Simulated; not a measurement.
# What GeF2 (model cell, started as fluorite) distorts into, part 3 of 3

Which phase does GeF2 (model cell, started as fluorite) fall into along its unstable mode, and how much energy does it gain?

DFT PBEsol, scalar-relativistic, plane waves, PAW.

So far. Step 4 (The mode frozen in, largest atomic shift 0.32 Å): The energy, extrapolated to zero smearing, is -23.40 meV/atom against the undistorted cell. Step 5 (Energy along the mode, all amplitudes (two of the runs …): The lowest of the steps tried is at 0.32 Å, 23.4 meV/atom below the parent; the bottom of the well need not coincide with a step.

The structure was built from a prototype and need not be the compound's stable phase.

### Step 6. Relaxing from the distorted cell (continued)

Step by step (22 of 38):

```csv
step,energy less that of the first step (eV),largest force component (eV/Å),pressure (GPa),volume (Å³)
1,0.0000,0.2103,5.96,162.18
3,-0.4250,0.3707,-1.78,177.08
5,-0.7738,0.3453,1.07,183.25
6,-0.8688,0.0646,1.28,181.95
8,-0.8894,0.0123,0.03,184.51
10,-0.8885,0.0008,0.00,184.81
12,-1.3938,0.0617,1.18,196.08
13,-1.3696,0.1516,0.40,207.15
15,-1.3735,0.0052,0.00,207.67
17,-1.3702,0.1362,-0.40,207.79
19,-1.3716,0.0007,-0.01,207.96
20*,-1.5712,0.0062,0.78,207.96
22,-1.5755,0.0237,0.11,219.72
24,-1.5703,0.0096,0.04,221.01
26,-1.5702,0.0002,0.00,221.03
27*,-1.6388,0.0029,0.18,221.03
29,-1.6305,0.0022,0.00,225.69
31,-1.6307,0.0010,0.00,225.64
33,-1.6450,0.0006,0.01,226.72
34,-1.6438,0.0004,0.00,227.13
36,-1.6478,0.0027,0.01,227.49
38*,-1.6490,0.0006,0.00,227.53
```

Relaxation steps marked * repeat the geometry before them on a plane-wave basis chosen anew for their cell, so energy and pressure can jump there. Other such steps can lie between the rows shown. Relaxation step 17 was tried and not accepted.

Forces are held to the 8 operations that the run works with; a distortion that breaks them can't arise in this run.

```csv
cell as run,before,after,change
a (Å),3.856,4.718,+22.4 %
b (Å),3.856,4.718,+22.4 %
c (Å),10.907,10.222,-6.3 %
volume (Å³/atom),13.51,18.96,+40.3 %
```

The atoms that moved most (Å, as changes of fractional coordinates times the final cell):

```csv
atom,dx,dy,dz,length
F11,-0.380,0.282,0.335,0.580
F5,0.380,-0.335,-0.282,0.580
F10,0.380,-0.282,0.335,0.580
F6,0.380,0.335,0.282,0.580
F8,-0.380,-0.335,0.282,0.580
F12,-0.380,-0.282,-0.335,0.580
F9,0.380,0.282,-0.335,0.580
F7,-0.380,0.335,-0.282,0.580
```

The relaxed structure:

```cif
data_structure
_symmetry_space_group_name_H-M 'P 1'
_symmetry_Int_Tables_number 1
_cell_length_a 4.7180
_cell_length_b 4.7180
_cell_length_c 10.2216
_cell_angle_alpha 90.000
_cell_angle_beta 90.000
_cell_angle_gamma 90.000
_cell_volume 227.53
loop_
_atom_site_label
_atom_site_type_symbol
_atom_site_fract_x
_atom_site_fract_y
_atom_site_fract_z
_atom_site_occupancy
Ge1 Ge 0.41047 0.41047 0.75000 1
Ge2 Ge 0.58953 0.58953 0.25000 1
Ge3 Ge 0.91047 0.08953 0.50000 1
Ge4 Ge 0.08953 0.91047 0.00000 1
F5 F 0.13421 0.56370 0.91216 1
F6 F 0.86579 0.43630 0.41216 1
F7 F 0.56370 0.13421 0.58784 1
F8 F 0.43630 0.86579 0.08784 1
F9 F 0.93630 0.63421 0.16216 1
F10 F 0.06370 0.36579 0.66216 1
F11 F 0.36579 0.06370 0.83784 1
F12 F 0.63421 0.93630 0.33784 1
```

This step gave:

- pressure: -0.002385 GPa
- gap on the k-mesh: 4.468 eV
- volume per atom: 18.96 Å³

The distorted start has space group P4_12_12; the relaxation ends in P4_12_12.

### Step 7. Outcome

* unstable mode of the parent: q = (0, 0.25, 0.25), 130i cm⁻¹
* depth at the lowest point sampled: 23.4 meV/atom
* largest atomic shift at that point: 0.32 Å
* space group reached (within 0.01 Å): P4_12_12
* energy gained over the parent (first relaxation, on the mesh of the frozen mode): 161 meV/atom
* volume per atom, phase reached: 19.0 Å³
* gap on the k-mesh, phase reached: 4.47 eV

Along this mode the structure falls into P4_12_12, 161 meV/atom below the parent. At the parent's cell the well is 23.40 meV/atom deep on the steps tried, with its lowest point at a shift of 0.32 Å. Relaxing atoms and cell changes the gain by +137.42 meV/atom against the lowest step (energies at zero smearing). Most of the total comes from this relaxation. The modes of the phase reached were not computed on this path. Of the 4 patterns followed to their end from this parent, this one reaches the lowest energy. Each path keeps the symmetry of its pattern, so a lower phase may lie along a pattern not tried. The program warns that the interpolation holds no quadrupole term, so branches close to Γ can be off in this crystal. The volume moved by more than a tenth on the k mesh of the start, so the energy gain is rough. The starting cell was built on a prototype and not taken from a measurement, so the phase need not exist.

Wall times in the study that this comes from, which may hold more runs than are used here (PBEsol, GeF2, cutoff 420 eV), all on 4 threads of Arm Neoverse V1, shared host:

| run | atoms | k-mesh | q-mesh | runs | wall time |
| --- | --- | --- | --- | --- | --- |
| DFPT phonons | 3 | 8×8×8 | 4×4×4 | 1 | 1.8 min |
| SCF | 12 | 6×6×2 | – | 2 | 3.5 to 4.8 s each |
| cell relaxation | 12 | 6×6×2 | – | 1 | 4.6 min |

[Logs are printed without paths, hosts, clocks, repeated set-up lines and the standing remarks that a program may print on its own settings, such as how far it seeks lower states.]

[Hosts, paths, dates, database ids (printed as entryN), source tags and the programs' standing remarks are cut or masked in the printed files.]
